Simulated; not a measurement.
# IF (built on the sites of a database entry of BrCl): phonons and vibrational spectra

How does IF (built on the sites of a database entry of BrCl) vibrate, and is this structure a minimum?

Main program and level: unnamed code; DFT PBEsol, scalar-relativistic, plane waves, norm-conserving pseudopotentials.

Most raw output is cut from this account.

The structure was built from a prototype and need not be the compound's stable phase.

**1. The structure**

Symmetry: Cmc2_1, No. 36, orthorhombic system. Conventional cell: a = 8.113 Å, b = 5.069 Å, c = 7.881 Å, α = 90.00°, β = 90.00°, γ = 90.00°. Nearest to I lie 2 F at 2.40 to 2.47 Å. Nearest to F lie 2 I at 2.40 to 2.47 Å. Farther neighbours and most contacts between anions are not listed.

**2. Rough relaxation**

A rough relaxation comes first, because large forces or stress need no tight tolerances yet.

Input file input.yaml:

```yaml
crystal:
  lattice:
    - [4.05661, -2.53448, 0.0]
    - [4.05661, 2.53448, 0.0]
    - [0.0, 0.0, 7.8815]
  atoms:
    - { symbol: I, position: [0.993857, 0.006143, 0.373476] }
    - { symbol: I, position: [0.006143, 0.993857, 0.873476] }
    - { symbol: F, position: [0.282506, 0.717494, 0.626524] }
    - { symbol: F, position: [0.717494, 0.282506, 0.126524] }
kpoints:
  mp_grid: { grid: [6, 6, 4] }
hamiltonian:
  xc: pbesol
  pseudopotentials: { kind: nc }
scf:
  occupations: { method: gaussian, width: 0.1 }
output:
  forces: true
  stress: true
  eigenvalues: true
relax:
  adjacent_minimum: "off"
  f_tol: 0.05
  max_steps: 80
  cell: { stress_tol: 0.5 }
```

Run with:

```console
> dft run input.yaml --threads 8 --pin off --max-ram 14336MiB --backend cpu --events-out ev --progress --plain --runs-dir out
```

It took 50 s on 8 threads of Arm Neoverse V2, shared host; peak memory 1.3 GiB; 6.6 min of CPU time.

Step by step:

```
step  energy less that of the first step (eV)  largest force component (eV/Å)  pressure (GPa)  volume (Å³)
   1                                   0.0000                          1.9102           -5.52       162.07
   2                                  -0.9858                          1.0392           -3.17       153.33
   3                                  -1.1226                          0.7884            2.51       143.94
   4                                  -1.2333                          0.0877           -0.42       145.72
   5                                  -1.2398                          0.0526           -0.34       142.41
   6                                  -1.2609                          0.0638            0.00       128.79
   7                                  -1.2689                          0.1425            0.42       116.14
   8                                  -1.2763                          0.0280            0.12       116.06
  9*                                  -1.2747                          0.0287            0.11       116.06
```

Relaxation steps marked * repeat the geometry before them on a plane-wave basis chosen anew for their cell, so energy and pressure can jump there.

The run keeps the 4 symmetry operations that it works with, so distortions that break them were not tested.

```
     cell as run  before  after   change
           a (Å)   4.783  4.229  -11.6 %
           b (Å)   4.783  4.229  -11.6 %
           c (Å)   7.881  7.450   -5.5 %
           γ (°)   63.99  60.60   -5.3 %
volume (Å³/atom)   40.52  29.02  -28.4 %
```

The atoms that moved most (Å, as changes of fractional coordinates times the final cell):

```
atom     dx      dy      dz  length
  F4  0.000  -0.142  -0.013   0.143
  F3  0.000   0.142  -0.013   0.143
  I1  0.000  -0.027   0.013   0.030
  I2  0.000   0.027   0.013   0.030
```

Final coordinates:

```cif
data_structure
_symmetry_space_group_name_H-M 'P 1'
_symmetry_Int_Tables_number 1
_cell_length_a 4.2288
_cell_length_b 4.2288
_cell_length_c 7.4499
_cell_angle_alpha 90.000
_cell_angle_beta 90.000
_cell_angle_gamma 60.597
_cell_volume 116.06
loop_
_atom_site_label
_atom_site_type_symbol
_atom_site_fract_x
_atom_site_fract_y
_atom_site_fract_z
_atom_site_occupancy
I1 I 0.00013 0.99987 0.37520 1
I2 I 0.99987 0.00013 0.87520 1
F3 F 0.24915 0.75085 0.62480 1
F4 F 0.75085 0.24915 0.12480 1
```

This step gave:

```
pressure           : 0.1126 GPa
volume per atom    : 29.02 Å³
gap on the k-mesh  : 0.4857 eV
direct gap on mesh : 0.6275 eV
```

In this step the volume went from 40.52 to 29.02 Å³/atom.

**3. Bringing the structure to rest**

The cell and atoms are relaxed, since residual forces and stress would shift the frequencies.

Input file input.yaml:

```yaml
crystal:
  lattice:
    - [3.6511816022, -2.1334649711, 0.0]
    - [3.6511816022, 2.1334649711, 0.0]
    - [0.0, 0.0, 7.4499207783]
  atoms:
    - { symbol: I, position: [1.0001335483, -0.0001335483, 0.3752020634] }
    - { symbol: I, position: [-0.0001335483, 1.0001335483, 0.8752020634] }
    - { symbol: F, position: [0.2491478045, 0.7508521955, 0.6247979366] }
    - { symbol: F, position: [0.7508521955, 0.2491478045, 0.1247979366] }
kpoints:
  mp_grid: { grid: [8, 8, 4] }
hamiltonian:
  xc: pbesol
  pseudopotentials: { kind: nc }
scf:
  occupations: { method: gaussian, width: 0.02 }
output:
  forces: true
  stress: true
  eigenvalues: true
  write_density: true
  write_potential: true
  elf: true
  volumetric_format: npy
relax:
  adjacent_minimum: "off"
  f_tol: 0.005
  max_steps: 80
  cell: { stress_tol: 0.05 }
```

Wall time 78 s (8 threads); peak memory 1.2 GiB.

Relaxation path:

```
step  energy less that of the first step (eV)  largest force component (eV/Å)  pressure (GPa)  volume (Å³)
   1                                   0.0000                          0.0286            0.11       116.06
   2                                  -0.0007                          0.0066            0.01       116.05
   3                                  -0.0025                          0.0428           -0.16       115.64
   4                                  -0.0053                          0.0789           -0.24       114.18
   5                                  -0.0061                          0.0515           -0.18       114.66
   6                                  -0.0068                          0.0079            0.03       115.23
   7                                  -0.0069                          0.0024            0.01       115.72
  8*                                  -0.0079                          0.0024            0.03       115.72
   9                                  -0.0081                          0.0001            0.01       116.36
  10                                  -0.0081                          0.0014            0.01       116.98
 11*                                  -0.0083                          0.0014            0.01       116.98
```

Relaxation steps marked * repeat the geometry before them on a plane-wave basis chosen anew for their cell, so energy and pressure can jump there.

The run keeps the 4 symmetry operations that it works with, so distortions that break them were not tested.

```
conventional cell, symmetrised  before  after  change
                         a (Å)   7.302  7.822  +7.1 %
                         b (Å)   4.267  3.952  -7.4 %
                         c (Å)   7.450  7.569  +1.6 %
              volume (Å³/atom)   29.02  29.24  +0.8 %
```

The atoms that moved most (Å, as changes of fractional coordinates times the final cell):

```
atom     dx      dy     dz  length
  F3  0.000  -0.038  0.001   0.038
  F4  0.000   0.038  0.001   0.038
```

Final coordinates:

```xyz
4
Lattice="3.9108 -1.9758 0.0000 3.9108 1.9758 0.0000 0.0000 0.0000 7.5691" Properties=species:S:1:pos:R:3 pbc="T T T"
I     3.9108   -1.9760    2.8387
I     3.9108    1.9760    6.6233
F     3.9108    0.9537    4.7304
F     3.9108   -0.9537    0.9459
```

Numbers from this step:

- pressure: 0.008963 GPa
- gap on the k-mesh: 0.4599 eV
- volume per atom: 29.24 Å³
- direct gap on mesh: 0.6367 eV

ELF in the ac plane of the cell as run, not the conventional one, at fractional y = 0.000, with atoms of I within 0.2 Å of it. It is the smooth field of the valence electrons, not physical close to the nuclei.

Values, 24 rows by 14 columns, each cell a mean:
```
0.47 0.73 0.90 0.92 0.88 0.61 0.15 0.03 0.12 0.40 0.59 0.68 0.63 0.48
0.11 0.51 0.91 0.94 0.92 0.68 0.19 0.04 0.23 0.68 0.84 0.86 0.64 0.19
0.02 0.28 0.87 0.94 0.92 0.68 0.19 0.05 0.32 0.82 0.93 0.93 0.66 0.10
0.03 0.26 0.81 0.90 0.86 0.59 0.15 0.05 0.35 0.84 0.94 0.94 0.78 0.22
0.28 0.46 0.74 0.77 0.67 0.38 0.09 0.04 0.31 0.80 0.92 0.93 0.85 0.54
0.51 0.48 0.44 0.36 0.25 0.12 0.03 0.03 0.21 0.64 0.81 0.84 0.78 0.65
0.30 0.27 0.21 0.14 0.08 0.03 0.01 0.01 0.09 0.35 0.51 0.54 0.46 0.37
0.23 0.30 0.30 0.20 0.09 0.03 0.01 0.00 0.02 0.06 0.10 0.11 0.11 0.14
0.30 0.43 0.44 0.33 0.16 0.04 0.01 0.00 0.01 0.01 0.02 0.03 0.06 0.13
0.26 0.36 0.37 0.26 0.12 0.04 0.01 0.00 0.01 0.03 0.05 0.06 0.08 0.12
0.24 0.25 0.21 0.13 0.07 0.03 0.01 0.01 0.06 0.22 0.34 0.36 0.30 0.25
0.44 0.38 0.31 0.22 0.14 0.06 0.02 0.02 0.16 0.54 0.72 0.75 0.68 0.57
0.42 0.53 0.67 0.66 0.54 0.28 0.06 0.04 0.28 0.77 0.90 0.92 0.85 0.64
0.08 0.32 0.79 0.87 0.81 0.52 0.12 0.05 0.34 0.83 0.93 0.94 0.82 0.33
0.02 0.24 0.85 0.93 0.91 0.66 0.18 0.05 0.34 0.83 0.93 0.94 0.70 0.12
0.05 0.41 0.90 0.95 0.92 0.69 0.19 0.05 0.27 0.75 0.89 0.90 0.64 0.12
0.32 0.67 0.91 0.93 0.90 0.65 0.17 0.03 0.16 0.52 0.72 0.78 0.66 0.37
0.56 0.70 0.81 0.84 0.78 0.48 0.11 0.02 0.05 0.17 0.29 0.39 0.46 0.48
0.32 0.40 0.50 0.54 0.48 0.24 0.05 0.01 0.02 0.05 0.10 0.16 0.23 0.28
0.18 0.13 0.11 0.11 0.09 0.04 0.01 0.00 0.01 0.05 0.13 0.24 0.31 0.29
0.22 0.10 0.04 0.03 0.02 0.01 0.00 0.00 0.02 0.08 0.22 0.38 0.46 0.40
0.19 0.10 0.07 0.06 0.04 0.02 0.01 0.00 0.01 0.06 0.17 0.31 0.38 0.34
0.24 0.27 0.33 0.36 0.31 0.15 0.03 0.01 0.01 0.04 0.09 0.16 0.23 0.25
0.49 0.61 0.72 0.75 0.69 0.39 0.08 0.01 0.03 0.09 0.17 0.25 0.34 0.40
```
Columns run along a (4.4 Å), rows up along c (7.6 Å). Atoms in or near the plane, at fractional coordinates: I at (0.00, 0.38), I at (0.00, 0.88).

Electrostatic potential energy in the ac plane of the cell as run, not the conventional one, at fractional y = 0.000, with atoms of I within 0.2 Å of it. With pseudopotentials it is smooth inside the atoms' cores, unlike the true potential.

Ten even steps from '_' (-84 eV) to '@' (8 eV), each cell a mean:
```
==++##@@@@@@@@@@@@@@@@%%**==
__::++%%@@@@@@@@@@@@@@##==..
____==##@@@@@@@@@@@@%%**::__
__..++%%@@@@@@@@@@@@@@##--__
::--**%%@@@@@@@@@@@@@@%%++--
**##%%@@@@@@@@@@@@@@@@@@%%##
%%%%@@@@@@@@@@@@@@@@@@@@@@%%
@@@@@@@@@@@@@@@@@@@@@@@@@@@@
@@@@@@@@@@@@@@@@@@@@@@@@@@@@
@@@@@@@@@@@@@@@@@@@@@@@@@@@@
@@@@@@@@@@@@@@@@@@@@@@@@@@@@
##%%%%@@@@@@@@@@@@@@@@@@%%%%
==++##%%@@@@@@@@@@@@@@%%**==
__..++%%@@@@@@@@@@@@@@##==..
____==##@@@@@@@@@@@@@@**::__
__..++%%@@@@@@@@@@@@@@##--__
::==**%%@@@@@@@@@@@@@@%%++--
**##%%@@@@@@@@@@@@@@@@@@%%##
%%%%@@@@@@@@@@@@@@@@@@@@@@%%
@@@@@@@@@@@@@@@@@@@@@@@@@@@@
@@@@@@@@@@@@@@@@@@@@@@@@@@@@
@@@@@@@@@@@@@@@@@@@@@@@@@@@@
@@@@@@@@@@@@@@@@@@@@@@@@@@@@
##%%@@@@@@@@@@@@@@@@@@@@%%%%
```
Columns run along a (4.4 Å; values clipped at the 3rd and 97th percentile), rows up along c (7.6 Å). Atoms in or near the plane, at fractional coordinates: I at (0.00, 0.38), I at (0.00, 0.88).

Valence density in the ac plane of the cell as run, not the conventional one, at fractional y = 0.000, with atoms of I within 0.2 Å of it. It is the smooth field of the valence electrons, not physical close to the nuclei.

Values in e/Å³, 24 rows by 14 columns, each cell a mean:
```
0.51 0.60 0.60 0.38 0.18 0.07 0.03 0.02 0.03 0.08 0.20 0.39 0.53 0.52
0.23 0.44 0.71 0.55 0.26 0.10 0.04 0.03 0.05 0.12 0.31 0.57 0.56 0.31
0.04 0.27 0.68 0.62 0.30 0.11 0.05 0.03 0.06 0.16 0.40 0.69 0.52 0.15
0.12 0.32 0.64 0.54 0.25 0.10 0.04 0.03 0.06 0.15 0.38 0.69 0.60 0.26
0.40 0.50 0.56 0.38 0.18 0.07 0.03 0.03 0.05 0.12 0.28 0.55 0.66 0.51
0.51 0.47 0.36 0.21 0.10 0.04 0.02 0.02 0.03 0.07 0.16 0.30 0.46 0.51
0.35 0.33 0.25 0.14 0.07 0.03 0.01 0.01 0.02 0.04 0.08 0.14 0.23 0.30
0.26 0.31 0.26 0.16 0.07 0.02 0.01 0.01 0.01 0.02 0.03 0.06 0.10 0.16
0.27 0.35 0.30 0.20 0.09 0.02 0.01 0.01 0.01 0.01 0.02 0.04 0.08 0.14
0.26 0.33 0.28 0.17 0.07 0.02 0.01 0.01 0.01 0.01 0.03 0.05 0.09 0.15
0.30 0.31 0.24 0.14 0.06 0.03 0.01 0.01 0.01 0.03 0.06 0.10 0.17 0.23
0.45 0.41 0.30 0.17 0.08 0.03 0.02 0.01 0.02 0.05 0.12 0.22 0.35 0.43
0.49 0.53 0.50 0.31 0.15 0.06 0.03 0.02 0.04 0.10 0.24 0.47 0.63 0.57
0.22 0.39 0.62 0.48 0.23 0.09 0.04 0.03 0.05 0.14 0.35 0.65 0.64 0.35
0.04 0.26 0.66 0.60 0.29 0.11 0.05 0.03 0.06 0.16 0.40 0.71 0.53 0.16
0.13 0.36 0.71 0.59 0.28 0.10 0.04 0.03 0.05 0.14 0.35 0.63 0.54 0.23
0.42 0.57 0.67 0.45 0.21 0.08 0.04 0.02 0.04 0.10 0.24 0.46 0.56 0.46
0.51 0.51 0.40 0.24 0.12 0.05 0.02 0.02 0.02 0.06 0.13 0.26 0.41 0.49
0.33 0.28 0.19 0.12 0.06 0.03 0.01 0.01 0.02 0.04 0.09 0.18 0.29 0.35
0.22 0.14 0.08 0.05 0.03 0.01 0.01 0.01 0.01 0.03 0.10 0.19 0.30 0.31
0.21 0.11 0.06 0.03 0.02 0.01 0.01 0.01 0.01 0.03 0.14 0.22 0.34 0.34
0.21 0.13 0.07 0.04 0.02 0.01 0.01 0.01 0.01 0.03 0.11 0.20 0.32 0.32
0.27 0.21 0.14 0.08 0.04 0.02 0.01 0.01 0.02 0.04 0.09 0.18 0.28 0.32
0.45 0.41 0.30 0.18 0.09 0.04 0.02 0.01 0.02 0.05 0.11 0.21 0.35 0.43
```
Columns run along a (4.4 Å), rows up along c (7.6 Å). Atoms in or near the plane, at fractional coordinates: I at (0.00, 0.38), I at (0.00, 0.88).

In this step the volume went from 29.02 to 29.24 Å³/atom.

**4. Tight relaxation**

Phonons need a cell at rest on their own settings, so the relaxation is repeated with tight tolerances on forces and stress on the k mesh and occupations of the first response run.

Input file input.yaml:

```yaml
crystal:
  lattice:
    - [3.9108373786, -1.9758413924, 0.0]
    - [3.9108373786, 1.9758413924, 0.0]
    - [0.0, 0.0, 7.5691328553]
  atoms:
    - { symbol: I, position: [1.0000365105, -3.65105e-05, 0.3750346682] }
    - { symbol: I, position: [-3.65105e-05, 1.0000365105, 0.8750346682] }
    - { symbol: F, position: [0.2586513027, 0.7413486973, 0.6249653318] }
    - { symbol: F, position: [0.7413486973, 0.2586513027, 0.1249653318] }
kpoints:
  mp_grid: { grid: [8, 8, 4] }
hamiltonian:
  xc: pbesol
  pseudopotentials: { kind: nc }
scf:
  occupations: { method: fixed }
output:
  forces: true
  stress: true
  eigenvalues: true
relax:
  adjacent_minimum: "off"
  f_tol: 0.001
  max_steps: 60
  cell: { stress_tol: 0.01 }
```

Elapsed: 28 s, on 8 threads; peak memory 1.2 GiB.

The steps of the relaxation:

```
step  energy less that of the first step (eV)  largest force component (eV/Å)  pressure (GPa)  volume (Å³)
   1                                   0.0000                          0.0014            0.01       116.98
   2                                   0.0000                          0.0011            0.00       117.07
   3                                   0.0000                          0.0006            0.00       117.30
  4*                                   0.0000                          0.0006            0.00       117.30
```

Relaxation steps marked * repeat the geometry before them on a plane-wave basis chosen anew for their cell, so energy and pressure can jump there.

The run keeps the 4 symmetry operations that it works with, so distortions that break them were not tested.

```
     cell as run  before  after  change
           a (Å)   4.382  4.388  +0.1 %
           b (Å)   4.382  4.388  +0.1 %
           c (Å)   7.569  7.569  -0.0 %
volume (Å³/atom)   29.24  29.32  +0.3 %
```

The relaxed structure:

```xyz
4
Lattice="3.9164 -1.9784 0.0000 3.9164 1.9784 0.0000 0.0000 0.0000 7.5691" Properties=species:S:1:pos:R:3 pbc="T T T"
I     3.9164   -1.9785    2.8385
I     3.9164    1.9785    6.6231
F     3.9164    0.9566    4.7306
F     3.9164   -0.9566    0.9460
```

This step gave:

| Item | Value |
| --- | --- |
| pressure | 0.001023 GPa |
| gap on the k-mesh | 0.4674 eV |
| volume per atom | 29.32 Å³ |
| direct gap on mesh | 0.6426 eV |

The largest force component left is 0.58 meV/Å and the pressure is 0.001 GPa, within the tolerances set. The cell now holds 29.32 Å³/atom. Within 0.01 Å the structure now has space group Cmcm, not the Cmc2_1 of the start.

**5. Linear response at the zone centre**

The zone centre comes first: it holds the modes that light can see, as far as symmetry allows. The response to a homogeneous field gives the Born charges and the dielectric tensor.

Input file input.yaml:

```yaml
crystal:
  lattice:
    - [3.9164220299, -1.9784034376, 0.0]
    - [3.9164220299, 1.9784034376, 0.0]
    - [0.0, 0.0, 7.5691200325]
  atoms:
    - { symbol: I, position: [1.000020443, -2.0443e-05, 0.3750136952] }
    - { symbol: I, position: [-2.0443e-05, 1.000020443, 0.8750136952] }
    - { symbol: F, position: [0.2582311442, 0.7417688558, 0.6249863048] }
    - { symbol: F, position: [0.7417688558, 0.2582311442, 0.1249863048] }
kpoints:
  mp_grid: { grid: [8, 8, 4] }
hamiltonian:
  xc: pbesol
  pseudopotentials: { kind: nc }
scf:
  occupations: { method: fixed }
output:
  eigenvalues: true
phonons:
  method: dfpt
  dielectric: true
  rigid_motions: translations
```

The job ended after 3 min (8 threads; peak memory 6 GiB; 23 min of CPU time).

This step gave:

```yaml
gap_on_the_k_mesh: 0.4673 eV
sum_rule_residual_before_enforcement: 5.23e-4 eV/Å²
miss_of_the_charge_sum_rule: 0.001169 e
estimated_error_of_the_dielectric_tensor: 0.01441
estimated_error_of_the_born_charges: 0.01352 e
point_group: mm2
highest_optical_mode_at_the_zone_centre_no_lo_to_term: 448.3 cm⁻¹
lowest_optical_zone_centre_mode: -28.25 cm⁻¹
mean_high_frequency_dielectric_constant: 4.424
largest_born_charge_third_of_the_trace: 1.571 e
top_of_the_zone_centre_spectrum_with_the_field: 448.3 cm⁻¹
```

Without the LO-TO term. Patterns of degenerate modes are one choice out of their space. The modes at Γ (shares of kinetic energy by element, %) (negative means imaginary):

```
mode  frequency (cm⁻¹)  symmetry  I %  F %
   1             -28.2        A2    0  100
   2               0.0  acoustic   87   13
   3               0.0  acoustic   87   13
   4               0.0  acoustic   87   13
   5              72.2        A2  100    0
   6              75.9        A1  100    0
   7             157.5        B2   91    9
   8             185.0        B1   13   87
   9             209.8        A1   13   87
  10             271.4        A1    0  100
  11             358.7        B2   22   78
  12             448.3        B2    0  100
```

Displacements in mode 1 (-28.2 cm⁻¹), the largest set to 1:
```
I1   0.00  0.00  0.00
I2   0.00  0.00  0.00
F3   1.00  0.00  0.00
F4  -1.00  0.00  0.00
```

Displacements in mode 10 (271.4 cm⁻¹), the largest set to 1:
```
I1   0.00  0.00  0.00
I2   0.00  0.00  0.00
F3   0.00  1.00  0.00
F4   0.00 -1.00  0.00
```

(Part 1 of 2 ends here.)

[Logs are printed without paths, hosts, clocks, repeated set-up lines and the standing remarks that a program may print on its own settings, such as how far it seeks lower states.]

[Hosts, paths, dates, database ids (printed as entryN), source tags and the programs' standing remarks are cut or masked in the printed files.]
